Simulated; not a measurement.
# InTe monolayer under biaxial strain in the plane of the sheet, part 2 of 3

Aim: how do the optical modes of InTe monolayer shift and split under this strain?

DFT PBE, scalar-relativistic, plane waves, PAW; PAW set soft_1.

So far: The structure; Relaxation.

## (3) Tight relaxation

Phonons need small forces and stress, so the relaxation is finished with tight tolerances on 9×9×1 k points.

Input file input.yaml:

```yaml
crystal:
  lattice:
    - [4.383239342, 0.0, 0.0]
    - [-2.191619671, 3.7959966211, 0.0]
    - [0.0, 0.0, 34.500008]
  atoms:
    - { symbol: In, position: [0.3333333333, 0.6666666667, 0.3597463022] }
    - { symbol: In, position: [0.3333333333, 0.6666666667, 0.2779347093] }
    - { symbol: Te, position: [0.6666666667, 0.3333333333, 0.3998381146] }
    - { symbol: Te, position: [0.6666666667, 0.3333333333, 0.2378428969] }
  periodic: [true, true, false]
kpoints:
  mp_grid: { grid: [9, 9, 1] }
hamiltonian:
  xc: pbe
  pseudopotentials: { kind: paw, paw: { folder: soft_1 } }
scf:
  occupations: { method: fixed }
output:
  forces: true
  stress: true
  eigenvalues: true
  write_density: true
  write_potential: true
  elf: true
  volumetric_format: npy
relax:
  adjacent_minimum: "off"
  f_tol: 0.001
  max_steps: 60
  cell: { stress_2d_tol: 0.002 }
```

On the command line:

```bash
$ dft run input.yaml --threads 4 --pin off --max-ram 16384MiB --backend cpu --events-out ev --progress --plain --runs-dir out
```

Numbers of over 12 decimals in the logs are rounded to 6 here.

Output:

```text
[...]
Crystal: 4 atoms, lattice volume = 574.037 Å³
Basis set: ecut = 420 eV, 11293 PW (Γ), exchange–correlation on 60×60×480 points (8 copies of the dense FFT grid, shifted against one another)
Bands: 35, of which v1, the nominal top of the filled ones, is band 29 counted from 1 (28 counted from 0)
Symmetry: 12 space group operations
[...]
--- Relaxed structure (1 steps of the walk, 1 accepted, 1 SCFs on fresh bases) ---
[...]
cell:  # Å, volume = 574.0374 Å³
    - [4.383239, 0.0, 0.0]
    - [-2.191620, 3.795997, 0.0]
    - [0.0, 0.0, 34.500008]
  atoms:
    - { symbol: In, position: [0.333333, 0.666667, 0.3597463022] }
    - { symbol: In, position: [0.333333, 0.666667, 0.277935] }
    - { symbol: Te, position: [0.666667, 0.333333, 0.3998381146] }
    - { symbol: Te, position: [0.666667, 0.333333, 0.2378428969] }
[key lines of the parts left out:]
SCF converged after 8 iterations
Free energy (F): -25157.298708 eV
Fermi energy:    -5.411886 eV
P = ½ c Tr σ = -0.0003 N/m
```

Run time: 13 s. Hardware: 4 threads of Intel Xeon Platinum 8488C (Sapphire Rapids), shared host; peak memory 1.1 GiB; 47 s of CPU time.

Little changed from the start: no atom moved by 0.005 Å and no cell edge by 0.1 %.

Electrostatic potential energy in the ac plane at fractional y = 0.333, with atoms of Te within 0.2 Å of it. With pseudopotentials it is smooth inside the atoms' cores, unlike the true potential.

Values in eV, 24 rows by 14 columns, each cell a mean:
```
  0   0   0   0   0   0   0   0   0   0   0   0   0   0
  0   0   0   0   0   0   0   0   0   0   0   0   0   0
  0   0   0   0   0   0   0   0   0   0   0   0   0   0
  0   0   0   0   0   0   0   0   0   0   0   0   0   0
  0   0   0   0   0   0   0   0   0   0   0   0   0   0
  0   0   0   0   0   0   0   0   0   0   0   0   0   0
  0   0   0   0   0   0   0   0   0   0   0   0   0   0
  0   0   0   0   0   0   0   0   0   0   0   0   0   0
  0   0   0   0   0   0   0   0   0   0   0   0   0   0
  0   0   0   0   0   0   0   0   0   0   0   0   0   0
  0   0   0   0   0   0   0   0   0   0   0   0   0   0
  0   0   0   0   0   0   0   0   0   0   0   0   0   0
  0   0   0   0   0   0   0   0   0   0   0   0   0   0
 -1  -1  -1  -1  -1  -2  -4  -8 -10 -12 -11  -9  -5  -2
 -4  -3  -3  -3  -4  -7 -15 -21 -15  -9 -13 -21 -18  -9
 -4  -5  -6  -6  -5  -3  -3  -3  -4  -5  -4  -3  -3  -3
 -3  -3  -4  -3  -3  -2  -2  -1  -1  -1  -1  -1  -1  -2
 -5  -5  -6  -6  -5  -5  -7 -11 -13 -12 -13 -12  -8  -5
 -3  -2  -1  -2  -2  -6 -13 -20 -15 -10 -13 -20 -16  -8
  0   0   0   0   0   0  -1  -1  -2  -2  -2  -1  -1  -1
  0   0   0   0   0   0   0   0   0   0   0   0   0   0
  0   0   0   0   0   0   0   0   0   0   0   0   0   0
  0   0   0   0   0   0   0   0   0   0   0   0   0   0
  0   0   0   0   0   0   0   0   0   0   0   0   0   0
```
Columns run along a (4.4 Å; values clipped at the 3rd and 97th percentile), rows up along c (34.5 Å). Atoms in or near the plane, at fractional coordinates: Te at (0.67, 0.40), Te at (0.67, 0.24).

ELF in the ac plane at fractional y = 0.333, with atoms of Te within 0.2 Å of it. It is the smooth field of the valence electrons, not physical close to the nuclei.

Values, 24 rows by 14 columns, each cell a mean:
```
0.00 0.00 0.00 0.00 0.00 0.00 0.00 0.00 0.00 0.00 0.00 0.00 0.00 0.00
0.00 0.00 0.00 0.00 0.00 0.00 0.00 0.00 0.00 0.00 0.00 0.00 0.00 0.00
0.00 0.00 0.00 0.00 0.00 0.00 0.00 0.00 0.00 0.00 0.00 0.00 0.00 0.00
0.00 0.00 0.00 0.00 0.00 0.00 0.00 0.00 0.00 0.00 0.00 0.00 0.00 0.00
0.00 0.00 0.00 0.00 0.00 0.00 0.00 0.00 0.00 0.00 0.00 0.00 0.00 0.00
0.00 0.00 0.00 0.00 0.00 0.00 0.00 0.00 0.00 0.00 0.00 0.00 0.00 0.00
0.00 0.00 0.00 0.00 0.00 0.00 0.00 0.00 0.00 0.00 0.00 0.00 0.00 0.00
0.00 0.00 0.00 0.00 0.00 0.00 0.00 0.00 0.00 0.00 0.00 0.00 0.00 0.00
0.00 0.00 0.00 0.00 0.00 0.00 0.00 0.00 0.00 0.00 0.00 0.00 0.00 0.00
0.00 0.00 0.00 0.00 0.00 0.00 0.00 0.00 0.00 0.00 0.00 0.00 0.00 0.00
0.00 0.00 0.00 0.00 0.00 0.00 0.00 0.00 0.00 0.00 0.00 0.00 0.00 0.00
0.00 0.00 0.00 0.00 0.00 0.00 0.00 0.01 0.01 0.01 0.01 0.01 0.00 0.00
0.03 0.01 0.00 0.00 0.02 0.09 0.18 0.27 0.32 0.35 0.33 0.29 0.21 0.12
0.34 0.10 0.02 0.06 0.26 0.55 0.68 0.71 0.68 0.65 0.67 0.70 0.70 0.62
0.50 0.26 0.15 0.21 0.43 0.62 0.58 0.38 0.20 0.13 0.16 0.32 0.53 0.63
0.26 0.25 0.26 0.26 0.25 0.28 0.33 0.37 0.37 0.37 0.37 0.37 0.35 0.30
0.25 0.32 0.36 0.34 0.27 0.18 0.11 0.09 0.09 0.09 0.09 0.08 0.10 0.15
0.35 0.25 0.21 0.23 0.32 0.47 0.53 0.50 0.43 0.39 0.41 0.48 0.53 0.51
0.50 0.21 0.08 0.15 0.41 0.64 0.62 0.45 0.29 0.23 0.26 0.40 0.58 0.66
0.17 0.04 0.01 0.02 0.12 0.34 0.51 0.63 0.68 0.70 0.69 0.65 0.56 0.41
0.01 0.00 0.00 0.00 0.00 0.02 0.04 0.07 0.10 0.11 0.10 0.08 0.05 0.02
0.00 0.00 0.00 0.00 0.00 0.00 0.00 0.00 0.00 0.00 0.00 0.00 0.00 0.00
0.00 0.00 0.00 0.00 0.00 0.00 0.00 0.00 0.00 0.00 0.00 0.00 0.00 0.00
0.00 0.00 0.00 0.00 0.00 0.00 0.00 0.00 0.00 0.00 0.00 0.00 0.00 0.00
```
Columns run along a (4.4 Å), rows up along c (34.5 Å). Atoms in or near the plane, at fractional coordinates: Te at (0.67, 0.40), Te at (0.67, 0.24).

Valence density in the ac plane at fractional y = 0.333, with atoms of Te within 0.2 Å of it. It is the smooth field of the valence electrons, not physical close to the nuclei.

Ten steps, logarithmic in the rise over the least value, from '0' (0.00 × 1e0 e/Å³) to '9' (9.45 × 1e0 e/Å³), each cell a mean:
```
00000000000000
00000000000000
00000000000000
00000000000000
00000000000000
00000000000000
00000000000000
00000000000000
00000000000000
00000000000000
00000000000000
00000000000000
00000000000000
00000123454321
21111236899743
11111111222111
11111000000000
21112224566432
11001236899742
00000001111100
00000000000000
00000000000000
00000000000000
00000000000000
```
Columns run along a (4.4 Å), rows up along c (34.5 Å). Atoms in or near the plane, at fractional coordinates: Te at (0.67, 0.40), Te at (0.67, 0.24).

The largest force component left is 0.42 meV/Å, within the tolerances set.

## (4) Zone-centre response at rest

Phonons follow from the second derivative of the energy, found here by linear response.

The modes at rest are the reference of the series.

input.yaml, as its differences from that of step 3:

```diff
@@ -19,13 +19,4 @@
 output:
-  forces: true
-  stress: true
   eigenvalues: true
-  write_density: true
-  write_potential: true
-  elf: true
-  volumetric_format: npy
-relax:
-  adjacent_minimum: "off"
-  f_tol: 0.001
-  max_steps: 60
-  cell: { stress_2d_tol: 0.002 }
+phonons:
+  method: dfpt
```

Output:

```text
Warning: crystal.symmetry: narrowed to the stabiliser of the run's FFT grids — unitary ops 12 → 6. A phonons.method: dfpt run fills in the rows of the dynamical matrix that it does not solve by its symmetry operations, which is exact only for operations that map its FFT grids onto themselves: filled in by any other, the frequencies could depend on the order in which like atoms are typed, or, by more than the grids' own error, on where the crystal sits among the grids' points. Excluded: 6 operations. The run can therefore solve more perturbations, solve them on more k-points, or both, and cost more. [rest of the remark cut]
[...]
Crystal: 4 atoms, lattice volume = 574.037 Å³
Basis set: ecut = 420 eV, 11293 PW (Γ), exchange–correlation on 60×60×480 points (8 copies of the dense FFT grid, shifted against one another)
Bands: 35, of which v1, the nominal top of the filled ones, is band 29 counted from 1 (28 counted from 0)
Symmetry: 12 space group operations
k-points: 25 of 81 (irreducible under 2 space group operations, time reversal used)
[...]
SCF iter  12: F=-25157.298708 eV  HF=-25157.298708 eV  |F-HF|=6.55e-11  |Δ(HF+E_count)|=  1.09e-11  Δρ=3.33e-8  dr2=1.16e-11  ethr=1.00e-12  ⟨swp⟩=27.7  Hψ=8769  notcnv=0
SCF 1 converged in 12 iterations: F = -25157.298708 eV  dr2 = 1.16e-11
[...]
DFPT response loops at Γ: preconditioner auto → none (the input reference at scf.mixing.eps_inf says where Resta's filter doesn't serve); β = 0.50; Broyden in place of MSR1
SCF converged after 12 iterations
Free energy (F): -25157.298708 eV
[...]
Internal energy: -25157.298708 eV  (E = F + TS)
E sigma→0 (E₀):  -25157.298708 eV
Fermi energy:    -5.411887 eV
[...]
--- Band table (eV; the first three rows and the last of 25) ---
  k-point 0: bands = [... 25 lower, -5.8386, -5.7302, -5.7302, -5.4638, -4.0668, -3.1874, -1.6593 (-1.6593°), -1.6593 (-1.6593°), ... 2 higher]
  k-point 1: bands = [... 25 lower, -6.3540, -5.9959, -5.8678, -5.4119, -3.5228, -2.6939, -1.9483, -1.4936 (-1.4936°), ... 2 higher]
  k-point 2: bands = [... 25 lower, -6.9514, -6.3379, -6.1738, -5.5271, -3.2270, -2.9915, -1.4131 (-1.4131°), -1.2177 (-1.2177°), ... 2 higher]
  k-point 24: bands = [... 25 lower, -7.5690, -7.2878, -6.7715, -6.0016, -3.0573, -2.6170, -1.8807, -0.8725, ... 2 higher]
  ° read free of the cell's end (the report's vacuum.weakly_bound_levels)
--- Phonons (Γ-DFPT): 8 representative perturbations + reference, on 25 of 81 k-points (Σ response iterations 32) ---
  ASR residual: 1.585e-5 → 0.000e0 eV/Å²; symmetrization residual: 4.916e-5 eV/Å²
  The last average, over the group as it would stand without the narrowing to the FFT grids, took up to 7.776e-6 eV/Å² of the zone centre's force constants
  ASR residual per site (eV/Å²): 4.77e-6 1.59e-5 5.60e-6 5.17e-6
  Γ frequencies (cm⁻¹): 0.00 0.00 0.00 31.24 31.24 79.46 130.47 130.47 134.89 134.89 152.68 194.03
  non-analytic LO–TO correction: not included (Born effective charges unavailable; polar crystals: no LO–TO splitting at Γ)
```

The job ended after 94 s (4 threads; peak memory 2.3 GiB).

This step gave:

```yaml
sum_rule_residual_before_enforcement: 1.59e-5 eV/Å²
point_group: -6m2
highest_optical_mode_at_the_zone_centre_no_lo_to_term: 194.0 cm⁻¹
lowest_optical_zone_centre_mode: 31.24 cm⁻¹
```

Without the LO-TO term. Patterns of degenerate modes are one choice out of their space. Modes at Γ, with each element's share of the kinetic energy:

| mode | frequency (cm⁻¹) | symmetry | In % | Te % |
| --- | --- | --- | --- | --- |
| 1 | 0.0 | acoustic | 47 | 53 |
| 2 | 0.0 | acoustic | 47 | 53 |
| 3 | 0.0 | acoustic | 47 | 53 |
| 4 | 31.2 | E'' | 49 | 51 |
| 5 | 31.2 | E'' | 49 | 51 |
| 6 | 79.5 | A1' | 15 | 85 |
| 7 | 130.5 | E'' | 51 | 49 |
| 8 | 130.5 | E'' | 51 | 49 |
| 9 | 134.9 | E' | 53 | 47 |
| 10 | 134.9 | E' | 53 | 47 |
| 11 | 152.7 | A2'' | 53 | 47 |
| 12 | 194.0 | A1' | 85 | 15 |

Displacements in mode 5 (31.2 cm⁻¹), the largest set to 1:
```
In1  1.00  0.57  0.00
In2 -1.00 -0.57  0.00
Te3  0.97  0.55  0.00
Te4 -0.97 -0.55  0.00
```

Displacements in mode 7 (130.5 cm⁻¹), the largest set to 1:
```
In1  1.00 -0.11  0.00
In2 -1.00  0.11  0.00
Te3 -0.93  0.10  0.00
Te4  0.93 -0.10  0.00
```

Before it was imposed, the acoustic sum rule was missed by 1.6e-5 eV/Å². Small misses are needed for a sound result but don't prove that mesh and cutoff are converged. The lowest optical mode is real, 31.2 cm⁻¹.

## (5) Relaxation of a member: biaxial strain of +5 % in the plane of the sheet

The cell takes a biaxial strain of +5 % in the plane of the sheet. The cell is held, and the atoms relax in it.

Input file input.yaml:

```yaml
crystal:
  lattice:
    - [4.6024013091, 0.0, 0.0]
    - [-2.3012006545, 3.9857964521, 0.0]
    - [0.0, 0.0, 34.500008]
  atoms:
    - { symbol: In, position: [0.3333333333, 0.6666666667, 0.3599461556] }
    - { symbol: In, position: [0.3333333333, 0.6666666667, 0.2777348559] }
    - { symbol: Te, position: [0.6666666667, 0.3333333333, 0.3972754056] }
    - { symbol: Te, position: [0.6666666667, 0.3333333333, 0.2404056059] }
  periodic: [true, true, false]
kpoints:
  mp_grid: { grid: [9, 9, 1] }
hamiltonian:
  xc: pbe
  pseudopotentials: { kind: paw, paw: { folder: soft_1 } }
scf:
  occupations: { method: gaussian, width: 0.02 }
output:
  forces: true
  stress: true
  eigenvalues: true
relax:
  adjacent_minimum: "off"
  f_tol: 0.001
  max_steps: 60
```

Output:

```text
[...]
F+E_penalty+E_count = -25157.17983648 eV   max|allowed force component| = 4.607e-4 eV/Å
  cell:  # Å, volume = 632.8762 Å³
    - [4.602401, -2.8867495603820946e-11, 0.0]
    - [-2.301201, 3.985796, 0.0]
    - [0.0, 0.0, 34.500008]
  atoms:
    - { symbol: In, position: [0.333333, 0.666667, 0.360003] }
    - { symbol: In, position: [0.333333, 0.666667, 0.277678] }
    - { symbol: Te, position: [0.666667, 0.333333, 0.396617] }
    - { symbol: Te, position: [0.666667, 0.333333, 0.241064] }
[key lines of the parts left out:]
SCF converged after 4 iterations
Free energy (F): -25157.179836 eV
Fermi energy:    -5.005475 eV
P = ½ c Tr σ = -2.0502 N/m
```

Run time: 21 s. Hardware: 4 threads; peak memory 1.1 GiB; 78 s of CPU time.

Relaxation path:

| step | energy less that of the first step (eV) | largest force component (eV/Å) |
| --- | --- | --- |
| 1 | 0.0000 | 0.1103 |
| 2 | -0.0004 | 0.0980 |
| 3 | -0.0024 | 0.0015 |
| 4 | -0.0024 | 0.0014 |
| 5 | -0.0024 | 0.0005 |

Forces are held to the 12 operations that the run works with; a distortion that breaks them can't arise in this run.

The atoms that moved most (Å):

| atom | dx | dy | dz | length |
| --- | --- | --- | --- | --- |
| Te3 | 0.000 | 0.000 | -0.023 | 0.023 |
| Te4 | 0.000 | 0.000 | 0.023 | 0.023 |

The relaxed structure:

```xyz
4
Lattice="4.6024 0.0000 0.0000 -2.3012 3.9858 0.0000 0.0000 0.0000 34.5000" Properties=species:S:1:pos:R:3
In    0.0000    2.6572   12.4201
In    0.0000    2.6572    9.5799
Te    2.3012    1.3286   13.6833
Te    2.3012    1.3286    8.3167
```

Numbers from this step:

```
gap on the k-mesh : 0.5826 eV
area per atom     : 4.586 Å²
```

The largest force component left is 0.46 meV/Å.

## (6) Zone-centre modes of the member: biaxial strain of +5 % in the plane of the sheet

The zone-centre modes follow for biaxial strain of +5 % in the plane of the sheet.

Input file input.yaml:

```yaml
crystal:
  lattice:
    - [4.6024013091, 0.0, 0.0]
    - [-2.3012006545, 3.9857964521, 0.0]
    - [0.0, 0.0, 34.500008]
  atoms:
    - { symbol: In, position: [0.3333333333, 0.6666666667, 0.3600034607] }
    - { symbol: In, position: [0.3333333333, 0.6666666667, 0.2776775508] }
    - { symbol: Te, position: [0.6666666667, 0.3333333333, 0.3966172943] }
    - { symbol: Te, position: [0.6666666667, 0.3333333333, 0.2410637172] }
  periodic: [true, true, false]
kpoints:
  mp_grid: { grid: [9, 9, 1] }
hamiltonian:
  xc: pbe
  pseudopotentials: { kind: paw, paw: { folder: soft_1 } }
scf:
  occupations: { method: fixed }
output:
  eigenvalues: true
phonons:
  method: dfpt
```

Output:

```text
[...]
Crystal: 4 atoms, lattice volume = 632.876 Å³
Basis set: ecut = 420 eV, 12469 PW (Γ), exchange–correlation on 64×64×480 points (8 copies of the dense FFT grid, shifted against one another)
Bands: 35, of which v1, the nominal top of the filled ones, is band 29 counted from 1 (28 counted from 0)
Symmetry: 12 space group operations
k-points: 25 of 81 (irreducible under 2 space group operations, time reversal used)
[...]
SCF iter  11: F=-25157.179836 eV  HF=-25157.179836 eV  |F-HF|=1.09e-11  |Δ(HF+E_count)|=  1.82e-11  Δρ=5.31e-8  dr2=1.88e-11  ethr=1.00e-12  ⟨swp⟩=28.1  Hψ=8932  notcnv=0
SCF 1 converged in 11 iterations: F = -25157.179836 eV  dr2 = 1.88e-11
[...]
SCF converged after 11 iterations
Free energy (F): -25157.179836 eV
[...]
Internal energy: -25157.179836 eV  (E = F + TS)
E sigma→0 (E₀):  -25157.179836 eV
Fermi energy:    -5.297417 eV
[...]
--- Band table (eV; the first three rows and the last of 25) ---
  k-point 0: bands = [... 25 lower, -6.2096, -6.0842, -6.0842, -5.4120, -4.7148, -3.6655, -2.1038, -2.1038, ... 2 higher]
  k-point 1: bands = [... 25 lower, -6.5302, -6.3410, -6.1974, -5.2974, -4.1743, -3.2705, -2.3215, -1.9293, ... 2 higher]
  k-point 2: bands = [... 25 lower, -6.8220, -6.6304, -6.4526, -5.4395, -3.7318, -3.2317, -1.9011, -1.5884, ... 2 higher]
  k-point 24: bands = [... 25 lower, -7.4530, -7.3414, -6.5941, -5.9470, -3.2950, -2.5627, -2.0328, -1.3769, ... 2 higher]
[...]
ASR residual: 6.476e-5 → 0.000e0 eV/Å²; symmetrization residual: 6.242e-5 eV/Å²
[...]
ASR residual per site (eV/Å²): 6.48e-5 3.94e-5 4.84e-5 2.06e-5
[...]
```

The job ended after 88 s (4 threads; peak memory 2.4 GiB; 5.5 min of CPU time).

Numbers from this step:

```yaml
sum_rule_residual_before_enforcement: 6.48e-5 eV/Å²
highest_optical_mode_at_the_zone_centre_no_lo_to_term: 179.1 cm⁻¹
lowest_optical_zone_centre_mode: 30.63 cm⁻¹
```

Without the LO-TO term. Patterns of degenerate modes are one choice out of their space. Modes at Γ, with each element's share of the kinetic energy:

| mode | frequency (cm⁻¹) | symmetry | In % | Te % |
| --- | --- | --- | --- | --- |
| 1 | 0.0 | acoustic | 47 | 53 |
| 2 | 0.0 | acoustic | 47 | 53 |
| 3 | 0.0 | acoustic | 47 | 53 |
| 4 | 30.6 | E'' | 50 | 50 |
| 5 | 30.6 | E'' | 50 | 50 |
| 6 | 73.5 | A1' | 11 | 89 |
| 7 | 119.7 | E'' | 50 | 50 |
| 8 | 119.7 | E'' | 50 | 50 |
| 9 | 124.6 | E' | 53 | 47 |
| 10 | 124.6 | E' | 53 | 47 |
| 11 | 133.9 | A2'' | 53 | 47 |
| 12 | 179.1 | A1' | 89 | 11 |

The lowest optical mode is real, 30.6 cm⁻¹, and the highest lies at 179.1 cm⁻¹.

For the highest optical mode at the zone centre (no LO-TO term), step 4 gave 194 cm⁻¹; this run, with strain 5 %, gives 179 cm⁻¹ (-8 %).

(Part 2 of 3 ends here.)

[Logs are printed without paths, hosts, clocks, repeated set-up lines and the standing remarks that a program may print on its own settings, such as how far it seeks lower states.]

[Hosts, paths, dates, database ids (printed as entryN), source tags and the programs' standing remarks are cut or masked in the printed files.]
